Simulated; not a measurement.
# La chain started as a dimerised line: one chain at several levels of theory

Aim: how far do the period, the moment and the conductance of the La chain started as a dimerised line depend on the functional, the datasets and spin-orbit coupling, and at what cost?

Calculated with an electronic-structure code; DFT PBE, plane waves, PAW; relaxation of a chain's period, in the first sound run; inputs show where later runs differ.

This is a report of a sequence of runs, with most program output left out.

In doubt: warnings of the run leave room for a lower electronic state (step 4), so energies may not be the lowest and differences between runs may mislead.

## Step 1: The structure

The cell holds 2 atoms: 2 La. Its edges and angles: a = 7.500 Å, b = 7.500 Å, c = 7.866 Å, α = 90.0°, β = 90.0°, γ = 90.0°. Vacuum lies along a and b. The structure's axis is c.

## Step 2: Relaxing the period, level PBE, cutoff 420 eV

Band widths follow the bond lengths, so the chain is relaxed first. The atoms and the third cell vector are free; the box across stays fixed as vacuum. Moments are seeded so that a magnetic state can form if it lies lower. A Fermi-Dirac smearing is set since the result may be a metal. The pressure printed is a third of the stress's trace over the whole box, vacuum included; only the stress along the axis is relaxed.

The input, input.yaml:

```yaml
crystal:
  lattice:
    - [7.5, 0.0, 0.0]
    - [0.0, 7.5, 0.0]
    - [0.0, 0.0, 7.866]
  atoms:
    - { symbol: La, position: [0.5, 0.5, 0.0], spin: 1.0 }
    - { symbol: La, position: [0.5, 0.5, 0.45], spin: 1.0 }
magnetization:
  spin_polarized: true
kpoints:
  mp_grid: { grid: [1, 1, 11] }
scf:
  occupations: { method: fermi_dirac, width: 0.05 }
hamiltonian:
  xc: pbe
relax:
  cell: { fix: [a, b, alpha, beta, gamma] }
  max_steps: 60
```

Started as:

```sh
dft run input.yaml --threads 4 --pin off --max-ram 8192MiB --backend cpu --events-out ev --progress --plain --runs-dir out
```

It took 60 s on 4 threads of Intel Xeon Platinum 8259CL at 2.50GHz (Skylake/Cascade Lake), shared host; peak memory 0.86 GiB; 3.6 min of CPU time.

Relaxation path:

```tsv
step	energy less that of the first step (eV)	largest force component (eV/Å)	pressure (GPa)	volume (Å³)
1	0.0000	0.8885	-1.16	442.46
2	-0.2585	0.8856	-1.08	427.10
3	-0.6104	0.1188	-0.82	415.17
4	-0.7833	0.0559	-0.70	393.79
5	-0.8632	0.4847	-0.42	372.51
6	-0.9838	0.0286	-0.74	351.44
7	-1.0484	0.1678	-0.28	329.85
8	-1.0039	0.6615	-0.12	330.32
9	-1.0578	0.0085	-0.54	335.90
10	-1.0599	0.0028	-0.45	333.60
11*	-1.0592	0.0028	-0.45	333.60
```

Relaxation steps marked * repeat the geometry before them on a plane-wave basis chosen anew for their cell, so energy and pressure can jump there. Relaxation step 8 was tried and not accepted.

Forces are held to the 16 operations that the run works with; a distortion that breaks them can't arise in this run.

```tsv
cell as run	before	after	change
c (Å)	7.866	5.931	-24.6 %
```

The atoms that moved most (Å, along periodic axes as changes of fractional coordinates times the final cell, across vacuum about the mean position):

```tsv
atom	dx	dy	dz	length
La1	0.000	0.000	-0.150	0.150
La2	0.000	0.000	0.150	0.150
```

The relaxed structure:

```cif
data_structure
_symmetry_space_group_name_H-M 'P 1'
_symmetry_Int_Tables_number 1
_cell_length_a 7.5000
_cell_length_b 7.5000
_cell_length_c 5.9307
_cell_angle_alpha 90.000
_cell_angle_beta 90.000
_cell_angle_gamma 90.000
_cell_volume 333.60
loop_
_atom_site_label
_atom_site_type_symbol
_atom_site_fract_x
_atom_site_fract_y
_atom_site_fract_z
_atom_site_occupancy
La1 La 0.50000 0.50000 0.97477 1
La2 La 0.50000 0.50000 0.47523 1
```

Numbers from this step:

```
energy at zero smearing    : -12495.9968 eV
cell length along the wire : 5.931 Å
```

The cell's length comes to 5.931 Å with no moment. The two atoms stand evenly on a line, so the true period is half of it. That is -25 % against the start, more than a small adjustment.

## Step 3: The perfect wire, level PBE, cutoff 420 eV

This step: DFT PBE, plane waves, PAW; channels and complex bands of a perfect chain.

At the relaxed period the Bloch states of the perfect chain are found at each energy: those that move forward count the open channels, and those that decay describe how a disturbance dies away inside the wire itself. An energy step of 0.035 eV is under the 0.039 eV that the program asks for its thermal average at 300 K.

The input, input.yaml:

```yaml
crystal:
  lattice:
    - [7.5, 0.0, 0.0]
    - [0.0, 7.5, 0.0]
    - [0.0, 0.0, 5.9307474768]
  atoms:
    - { symbol: La, position: [0.5, 0.5, 0.974767283] }
    - { symbol: La, position: [0.5, 0.5, 0.475232717] }
kpoints:
  mp_grid: { grid: [1, 1, 14] }
  band_path: { path: ["Γ", Z], npoints: 60 }
scf:
  occupations: { method: fermi_dirac, width: 0.05 }
hamiltonian:
  xc: pbe
output:
  transmission:
    e_range: [-2, 2]
    de: 0.035
    kmesh: [1, 1]
    reduced_basis: true
    leads: [[0, 0]]
  dos: { projected: true, e_range: [-6, 4] }
  write_potential: true
  write_density: true
  volumetric_format: npy
  elf: true
```

Wall time 27 s (4 threads); peak memory 0.8 GiB; 96 s of CPU time.

Numbers from this step:

| Quantity | Value |
| --- | --- |
| energy at zero smearing | -12495.9857 eV |
| channels at the energy nearest the Fermi level, one spin | 4 |
| conductance of the lead as this run defines it | 3.991 G₀ |
| band gap | 0 eV |

Open channels of the lead, one spin against energy, zero at the Fermi level:

```tsv
energy (eV)	open channels of the lead, one spin
-1.090	0
-0.985	1
-0.915	3
-0.810	3
-0.705	3
-0.600	3
-0.495	4
-0.390	4
-0.285	4
-0.215	4
-0.110	4
-0.005	4
0.100	4
0.205	4
0.310	5
0.415	5
0.485	5
0.590	6
0.695	6
0.800	6
0.905	6
1.010	5
1.115	3
1.185	2
1.290	3
1.395	1
1.500	1
1.605	1
1.710	1
1.815	3
1.885	3
```

The slowest values at each energy, most degenerate partners merged, listed up to 1.5 1/Å. The Im kz of the slowest decaying states by energy, zero at the Fermi level:

```tsv
energy (eV)	decay 1 (Å⁻¹)	decay 2 (Å⁻¹)	decay 3 (Å⁻¹)	decay 4 (Å⁻¹)
-2.000	0.247	0.405	0.594	0.867
-1.790	0.224	0.366	0.542	0.830
-1.615	0.202	0.329	0.495	0.797
-1.405	0.168	0.276	0.431	0.756
-1.195	0.119	0.207	0.357	0.711
-0.985	0.0882	0.268	0.664	0.770
-0.810	0.181	0.620	0.731	0.948
-0.600	0.0463	0.562	0.681	0.916
-0.390	0.496	0.625	0.882	1.07
-0.215	0.431	0.573	0.851	1.05
-0.005	0.334	0.501	0.813	1.02
0.205	0.181	0.411	0.770	0.993
0.415	0.283	0.723	0.966	1.04
0.590	0.677	0.944	0.988	1.03
0.800	0.607	0.899	0.913	0.918
1.010	0.0562	0.489	0.739	0.742
1.185	0.0913	0.377	0.388	0.443
1.395	0.425	0.432	0.457	0.500
1.605	0.361	0.413	0.461	0.467
1.815	0.391	0.459	0.464	0.502
```

The electronic bands at the labelled points (eV, zero at the Fermi level):

```tsv
point	band 9	band 10	band 11	band 12	band 13	band 14	band 15
Γ	-1.02	-0.94	-0.94	-0.58	0.29	0.59	1.00
halfway	-0.61	-0.55	-0.55	0.22	0.46	0.72	0.81
Z	0.07	0.08	0.32	0.32	0.32	0.32	0.85
```

Electrostatic potential energy in the ca plane at fractional y = 0.500, with atoms of La within 0.2 Å of it. With pseudopotentials it is smooth inside the atoms' cores, unlike the true potential.

Ten even steps from '_' (-46 eV) to '@' (4 eV), each cell a mean:
```
@@@@@@@@@@@@@@@@@@@@@@@@@@@@@@@@
@@@@@@@@@@@@@@@@@@@@@@@@@@@@@@@@
@@@@@@@@@@@@@@@@@@@@@@@@@@@@@@@@
@@@@@@@@@@@@@@@@@@@@@@@@@@@@@@@@
@@@@@@@@@@@@@@@@@@@@@@@@@@@@@@@@
%%@@@@@@@@@@%%%%%%@@@@@@@@@@%%%%
##%%%%@@@@%%######%%%%@@@@%%####
::++##%%%%##==::::++##%%%%##==::
__..**%%##==______..**%%##==____
--__==####--__++--__==####--__++
..__++####--__::..__++####--__::
__--##%%%%**::____--##%%%%**::__
++##%%@@@@%%**++++##%%@@%%%%**++
%%%%@@@@@@@@%%%%%%%%@@@@@@@@%%%%
@@@@@@@@@@@@@@@@@@@@@@@@@@@@@@@@
@@@@@@@@@@@@@@@@@@@@@@@@@@@@@@@@
@@@@@@@@@@@@@@@@@@@@@@@@@@@@@@@@
@@@@@@@@@@@@@@@@@@@@@@@@@@@@@@@@
@@@@@@@@@@@@@@@@@@@@@@@@@@@@@@@@
@@@@@@@@@@@@@@@@@@@@@@@@@@@@@@@@
```
Columns run along c (5.9 Å; values clipped at the 3rd and 97th percentile), rows up along a (7.5 Å). Atoms in or near the plane, at fractional coordinates: La at (0.97, 0.50), La at (0.48, 0.50).

ELF in the ca plane at fractional y = 0.500, with atoms of La within 0.2 Å of it. It is the smooth field of the valence electrons, not physical close to the nuclei.

Values, 20 rows by 16 columns, each cell a mean:
```
0.46 0.28 0.16 0.12 0.13 0.19 0.32 0.49 0.46 0.28 0.17 0.13 0.13 0.19 0.33 0.49
0.30 0.25 0.21 0.19 0.19 0.21 0.26 0.31 0.30 0.25 0.21 0.19 0.20 0.22 0.26 0.31
0.16 0.20 0.26 0.30 0.29 0.24 0.18 0.15 0.16 0.20 0.26 0.30 0.30 0.25 0.19 0.15
0.07 0.14 0.28 0.39 0.37 0.24 0.12 0.07 0.07 0.15 0.28 0.40 0.38 0.24 0.12 0.07
0.04 0.10 0.26 0.41 0.39 0.21 0.08 0.04 0.04 0.10 0.26 0.42 0.39 0.21 0.08 0.04
0.11 0.13 0.24 0.38 0.36 0.20 0.12 0.11 0.11 0.13 0.24 0.38 0.36 0.20 0.12 0.11
0.48 0.37 0.30 0.34 0.33 0.31 0.41 0.50 0.48 0.37 0.30 0.34 0.33 0.31 0.41 0.50
0.81 0.72 0.47 0.31 0.33 0.55 0.76 0.81 0.81 0.72 0.47 0.31 0.33 0.55 0.76 0.81
0.60 0.79 0.61 0.29 0.35 0.69 0.76 0.54 0.60 0.78 0.61 0.29 0.35 0.70 0.76 0.54
0.13 0.65 0.63 0.28 0.35 0.70 0.53 0.05 0.13 0.65 0.63 0.28 0.35 0.70 0.53 0.05
0.33 0.73 0.63 0.28 0.35 0.71 0.65 0.24 0.32 0.72 0.63 0.28 0.35 0.71 0.65 0.24
0.79 0.79 0.55 0.30 0.34 0.64 0.81 0.77 0.79 0.79 0.55 0.30 0.34 0.64 0.81 0.77
0.70 0.56 0.37 0.32 0.33 0.41 0.61 0.71 0.70 0.56 0.37 0.32 0.33 0.42 0.61 0.71
0.24 0.21 0.26 0.36 0.34 0.23 0.21 0.25 0.24 0.21 0.26 0.36 0.34 0.23 0.21 0.25
0.05 0.10 0.25 0.40 0.37 0.20 0.08 0.05 0.05 0.10 0.25 0.40 0.37 0.20 0.08 0.05
0.05 0.12 0.27 0.41 0.39 0.23 0.09 0.05 0.05 0.12 0.28 0.41 0.39 0.23 0.09 0.05
0.11 0.17 0.28 0.35 0.34 0.25 0.15 0.10 0.11 0.18 0.28 0.35 0.34 0.25 0.15 0.11
0.23 0.22 0.23 0.24 0.24 0.23 0.22 0.23 0.23 0.23 0.24 0.24 0.24 0.23 0.23 0.23
0.39 0.27 0.18 0.15 0.15 0.20 0.30 0.41 0.39 0.27 0.18 0.15 0.16 0.20 0.30 0.41
0.50 0.29 0.15 0.11 0.12 0.18 0.34 0.54 0.51 0.29 0.16 0.11 0.12 0.18 0.35 0.55
```
Columns run along c (5.9 Å), rows up along a (7.5 Å). Atoms in or near the plane, at fractional coordinates: La at (0.97, 0.50), La at (0.48, 0.50).

Valence density in the ca plane at fractional y = 0.500, with atoms of La within 0.2 Å of it. It is the smooth field of the valence electrons, not physical close to the nuclei.

Ten even steps from '_' (0.0 e/Å³) to '@' (1.6 e/Å³), each cell a mean:
```
________________________________
________________________________
________________________________
________________________________
________________________________
________________________________
::..________..::::..________..::
**==::....::++##**==::....::++##
@@%%==..::++@@@@@@%%==..::++@@@@
%%@@++::::##@@%%%%@@++::::##@@%%
@@@@++::::**@@@@@@@@++::::**@@@@
@@**--....--##@@@@**--....==##@@
--::..____..::==--::..____..::==
________________________________
________________________________
________________________________
________________________________
________________________________
________________________________
________________________________
```
Columns run along c (5.9 Å), rows up along a (7.5 Å). Atoms in or near the plane, at fractional coordinates: La at (0.97, 0.50), La at (0.48, 0.50).

By hand: the program gives 5.4974 × 10^14 S/m² over the cell's cross-section of 56.25 Å² = 5.625 × 10^-19 m², so one cell conducts 3.092 × 10^-4 S. Divided by G0 = 2e²/h = 7.748 × 10^-5 S this is 3.99 G0, a resistance of 3.23 kΩ.

At the computed energy nearest the Fermi level there are 4 channels a spin, and the thermal average gives 3.99 G₀.

## Step 4: Relaxing the period, cutoff 500 eV

This step: DFT r2SCAN, plane waves, PAW; relaxation of a chain's period.

The relaxation is repeated under another functional. r2SCAN also reads the kinetic-energy density; it often gives larger moments and wider gaps than PBE, at a higher cost. Against the first PBE run of this kind, the cutoff is 500 eV against 420.

The input, input.yaml:

```yaml
crystal:
  lattice:
    - [7.5, 0.0, 0.0]
    - [0.0, 7.5, 0.0]
    - [0.0, 0.0, 7.866]
  atoms:
    - { symbol: La, position: [0.5, 0.5, 0.0], spin: 1.0 }
    - { symbol: La, position: [0.5, 0.5, 0.45], spin: 1.0 }
magnetization:
  spin_polarized: true
kpoints:
  mp_grid: { grid: [1, 1, 11] }
scf:
  occupations: { method: fermi_dirac, width: 0.05 }
hamiltonian:
  xc: r2scan
relax:
  cell: { fix: [a, b, alpha, beta, gamma] }
  max_steps: 60
```

The job ended after 3 min (4 threads; peak memory 1.7 GiB; 11 min of CPU time).

Step by step:

```tsv
step	energy less that of the first step (eV)	largest force component (eV/Å)	pressure (GPa)	volume (Å³)
1	0.0000	1.2776	-1.30	442.46
2	-0.3681	1.2648	-1.22	427.54
3	-0.7397	0.0877	-0.82	419.36
4	-0.8285	0.0431	-0.69	397.88
5	-0.8324	0.0400	-0.54	384.25
6	-0.8373	0.0052	-0.61	390.48
7*	-0.8361	0.0064	-0.61	390.48
```

Relaxation steps marked * repeat the geometry before them on a plane-wave basis chosen anew for their cell, so energy and pressure can jump there.

Forces are held to the 16 operations that the run works with; a distortion that breaks them can't arise in this run.

```tsv
cell as run	before	after	change
c (Å)	7.866	6.942	-11.7 %
```

The atoms that moved most (Å, along periodic axes as changes of fractional coordinates times the final cell, across vacuum about the mean position):

```tsv
atom	dx	dy	dz	length
La1	0.000	0.000	0.142	0.142
La2	0.000	0.000	-0.142	0.142
```

The relaxed structure:

```xyz
2
Lattice="7.5000 0.0000 0.0000 0.0000 7.5000 0.0000 0.0000 0.0000 6.9418" Properties=species:S:1:pos:R:3
La    3.7500    3.7500    0.1419
La    3.7500    3.7500    2.9819
```

The cell's length comes to 6.942 Å, +17.0 % against the first run, with an absolute moment of 4.27 μB a cell.

## Step 5: The perfect wire, level r2SCAN, cutoff 500 eV

This step: DFT r2SCAN, plane waves, PAW; channels and complex bands of a perfect chain.

The channels are counted again under r2SCAN, at the period that it gave. Its window is narrower, to save time.

The input, input.yaml:

```yaml
crystal:
  lattice:
    - [7.5, 0.0, 0.0]
    - [0.0, 7.5, 0.0]
    - [0.0, 0.0, 6.9418177585]
  atoms:
    - { symbol: La, position: [0.5, 0.5, 0.020438175], spin: 0.74 }
    - { symbol: La, position: [0.5, 0.5, 0.429561825], spin: 0.74 }
magnetization:
  spin_polarized: true
kpoints:
  mp_grid: { grid: [1, 1, 12] }
  band_path: { path: ["Γ", Z], npoints: 60 }
scf:
  occupations: { method: fermi_dirac, width: 0.05 }
hamiltonian:
  xc: r2scan
output:
  transmission:
    e_range: [-0.7, 0.7]
    de: 0.035
    kmesh: [1, 1]
    reduced_basis: true
    leads: [[0, 0]]
  dos: { projected: true, e_range: [-6, 4] }
```

Elapsed: 6.3 min, on 4 threads; peak memory 3 GiB; 16 min of CPU time.

At the computed energy nearest the Fermi level there are 0 spin-up and 2 spin-down channels, and the thermal average gives 1.01 G₀. The absolute moment is 2.38 μB here against 4.27 μB at the end of the relaxation, so the two runs did not end in the same magnetic state.

## Step 6: The relaxed wire

This step: DFT PBEsol, plane waves, PAW; relaxation of a chain's period.

The relaxation is repeated under another functional. PBEsol weakens PBE's gradient terms and usually lands between LDA and PBE.

input.yaml, the sections that differ from step 5:

```yaml
crystal:
  lattice:
    - [7.5, 0.0, 0.0]
    - [0.0, 7.5, 0.0]
    - [0.0, 0.0, 7.866]
  atoms:
    - { symbol: La, position: [0.5, 0.5, 0.0], spin: 1.0 }
    - { symbol: La, position: [0.5, 0.5, 0.45], spin: 1.0 }
kpoints:
  mp_grid: { grid: [1, 1, 11] }
hamiltonian:
  xc: pbesol
relax:
  cell: { fix: [a, b, alpha, beta, gamma] }
  max_steps: 60
# magnetization, scf: as in step 5
# output: removed
```

Elapsed: 71 s, on 4 threads; peak memory 0.98 GiB; 4.4 min of CPU time.

The steps of the relaxation:

```tsv
step	energy less that of the first step (eV)	largest force component (eV/Å)	pressure (GPa)	volume (Å³)
1	0.0000	0.9143	-1.25	442.46
2	-0.3040	0.9173	-1.17	425.27
3	-0.7092	0.3814	-1.05	412.41
4	-0.8153	1.5843	-0.16	390.37
5	-1.0405	0.0470	-0.81	371.18
6	-1.1794	0.3477	-0.71	349.58
7	-1.2795	0.5314	-0.33	327.92
8	-1.3145	0.0908	-0.44	326.58
9	-1.3169	0.0200	-0.50	327.92
10	-1.3171	0.0017	-0.49	327.61
11*	-1.3166	0.0017	-0.49	327.61
```

Relaxation steps marked * repeat the geometry before them on a plane-wave basis chosen anew for their cell, so energy and pressure can jump there.

Forces are held to the 16 operations that the run works with; a distortion that breaks them can't arise in this run.

```tsv
cell as run	before	after	change
c (Å)	7.866	5.824	-26.0 %
```

The atoms that moved most (Å, along periodic axes as changes of fractional coordinates times the final cell, across vacuum about the mean position):

```tsv
atom	dx	dy	dz	length
La1	0.000	0.000	-0.145	0.145
La2	0.000	0.000	0.145	0.145
```

Final coordinates:

```xyz
2
Lattice="7.5000 0.0000 0.0000 0.0000 7.5000 0.0000 0.0000 0.0000 5.8242" Properties=species:S:1:pos:R:3
La    3.7500    3.7500   -0.1451
La    3.7500    3.7500    2.7659
```

The cell's length comes to 5.824 Å, -1.8 % against the first run, with no moment. The two atoms stand evenly on a line, so the true period is half of it. That is -26 % against the start, more than a small adjustment.

## Step 7: The perfect wire, level PBEsol, cutoff 420 eV

This step: DFT PBEsol, plane waves, PAW; channels and complex bands of a perfect chain.

The channels are counted again under PBEsol, at the period that it gave.

The input, input.yaml:

```yaml
crystal:
  lattice:
    - [7.5, 0.0, 0.0]
    - [0.0, 7.5, 0.0]
    - [0.0, 0.0, 5.8242051728]
  atoms:
    - { symbol: La, position: [0.5, 0.5, 0.975094104] }
    - { symbol: La, position: [0.5, 0.5, 0.474905896] }
kpoints:
  mp_grid: { grid: [1, 1, 14] }
  band_path: { path: ["Γ", Z], npoints: 60 }
scf:
  occupations: { method: fermi_dirac, width: 0.05 }
hamiltonian:
  xc: pbesol
output:
  transmission:
    e_range: [-2, 2]
    de: 0.035
    kmesh: [1, 1]
    reduced_basis: true
    leads: [[0, 0]]
  dos: { projected: true, e_range: [-6, 4] }
```

Wall time 26 s (4 threads); peak memory 0.81 GiB; 94 s of CPU time.

The open channels of the lead, one spin by energy, zero at the Fermi level:

```tsv
energy (eV)	open channels of the lead, one spin
-2.00	0
-1.90	0
-1.79	0
-1.69	0
-1.58	0
-1.48	0
-1.37	0
-1.23	0
-1.12	0
-1.02	2
-0.92	3
-0.81	3
-0.70	3
-0.60	4
-0.49	4
-0.39	4
-0.28	4
-0.18	4
-0.07	4
-0.01	4
0.07	4
0.17	4
0.28	5
0.38	5
0.48	5
0.59	6
0.69	6
0.80	6
0.91	6
1.01	5
1.11	3
1.22	1
1.36	3
1.47	1
1.57	1
1.68	1
1.78	1
1.89	3
1.99	3
```

At the computed energy nearest the Fermi level there are 4 channels a spin, and the thermal average gives 3.99 G₀.

## Step 8: Relaxation of atoms and period

This step: DFT LDA, plane waves, PAW; relaxation of a chain's period.

The relaxation is repeated under another functional. LDA has no gradient terms and tends to overbind, so it marks the short end of the likely bond lengths.

The input, input.yaml:

```yaml
crystal:
  lattice:
    - [7.5, 0.0, 0.0]
    - [0.0, 7.5, 0.0]
    - [0.0, 0.0, 7.866]
  atoms:
    - { symbol: La, position: [0.5, 0.5, 0.0], spin: 1.0 }
    - { symbol: La, position: [0.5, 0.5, 0.45], spin: 1.0 }
magnetization:
  spin_polarized: true
kpoints:
  mp_grid: { grid: [1, 1, 11] }
scf:
  occupations: { method: fermi_dirac, width: 0.05 }
hamiltonian:
  xc: lda
relax:
  cell: { fix: [a, b, alpha, beta, gamma] }
  max_steps: 60
```

Run time: 42 s. Hardware: 4 threads; peak memory 0.81 GiB; 2.6 min of CPU time.

The steps of the relaxation:

```tsv
step	energy less that of the first step (eV)	largest force component (eV/Å)	pressure (GPa)	volume (Å³)
1	0.0000	0.8104	-1.26	442.46
2	-0.2970	0.8286	-1.24	424.71
3	-0.8981	0.6944	-1.18	408.18
4	-0.4285	5.3858	1.10	389.83
5	-1.0251	0.4190	-1.05	397.68
6	-1.1273	0.0284	-0.85	386.91
7	-1.2458	0.3635	-0.72	370.74
8	-1.4308	0.6207	-0.65	349.15
9	-1.5662	0.7562	-0.35	327.55
10	-1.5913	0.2958	-0.04	312.38
11	-1.6318	0.0344	-0.46	321.17
12	-1.6324	0.0032	-0.49	321.98
13*	-1.6320	0.0032	-0.49	321.98
```

Relaxation steps marked * repeat the geometry before them on a plane-wave basis chosen anew for their cell, so energy and pressure can jump there. Relaxation step 4 was tried and not accepted.

Forces are held to the 16 operations that the run works with; a distortion that breaks them can't arise in this run.

```tsv
cell as run	before	after	change
c (Å)	7.866	5.724	-27.2 %
```

The atoms that moved most (Å, along periodic axes as changes of fractional coordinates times the final cell, across vacuum about the mean position):

```tsv
atom	dx	dy	dz	length
La1	0.000	0.000	-0.144	0.144
La2	0.000	0.000	0.144	0.144
```

The relaxed structure:

```xyz
2
Lattice="7.5000 0.0000 0.0000 0.0000 7.5000 0.0000 0.0000 0.0000 5.7242" Properties=species:S:1:pos:R:3
La    3.7500    3.7500   -0.1439
La    3.7500    3.7500    2.7197
```

The cell's length comes to 5.724 Å, -3.5 % against the first run, with no moment. The two atoms stand evenly on a line, so the true period is half of it. That is -27 % against the start, more than a small adjustment.

(Part 1 of 2 ends here.)

[Logs are printed without paths, hosts, clocks, repeated set-up lines and the standing remarks that a program may print on its own settings, such as how far it seeks lower states.]

[Hosts, paths, dates, database ids (printed as entryN), source tags and the programs' standing remarks are cut or masked in the printed files.]
